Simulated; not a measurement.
### Sc2C(OH)2 MXene monolayer in a perpendicular field

The cell holds 7 atoms: 2 H, 2 O, 2 Sc and 1 C. Cell: a = 3.277 Å, b = 3.277 Å, c = 24.928 Å, α = 90.0°, β = 90.0°, γ = 120.0°. Vacuum lies along c.

```
method                                     : plane-wave DFT, PBE-D3(BJ), built-in PAW (and 1 further level or step)
program                                    : unnamed code
settings of one run                        : cutoff 420 eV, 18×18×1 k-mesh, smearing width 0.02585 eV, 1 layers, stack Sc2C(OH)2 MXene monolayer
cost                                       : 4 runs, 2.5 min in all on 2 threads of AMD EPYC 7R43, shared host (the runs of this entry)
notes                                      : The program’s warnings: xc potential rough in thin density. Semilocal functionals give gaps that are too small, and excitons are not included. The MXene’s terminations sit over the metal atoms of its far layer; the site over carbon or nitrogen, which some compounds prefer, was not run.
gap without field                          : 0.406 eV
ionisation energy, upper face              : 1.53 eV
electron affinity, upper face              : 1.12 eV
equivalent conductor thickness, atoms held : 7.45 Å
```

The induced dipole equals that of a perfect conductor 7.45 Å thick, while the outer atoms lie 6.93 Å apart; an out-of-plane ε follows only once a thickness t is chosen, by 1 − 1/ε = 7.45 Å / t. The gap goes from 0.41 eV to 0.26 eV at -0.1 V/Å.

[Logs are printed without paths, hosts, clocks, repeated set-up lines and the standing remarks that a program may print on its own settings, such as how far it seeks lower states.]

[Hosts, paths, dates, database ids (printed as entryN), source tags and the programs' standing remarks are cut or masked in the printed files.]

[Maps of the electrostatic potential energy from the program leave out the sawtooth potential of an applied field or a dipole correction, so their vacuum need not be flat; planar profiles and work functions include it.]
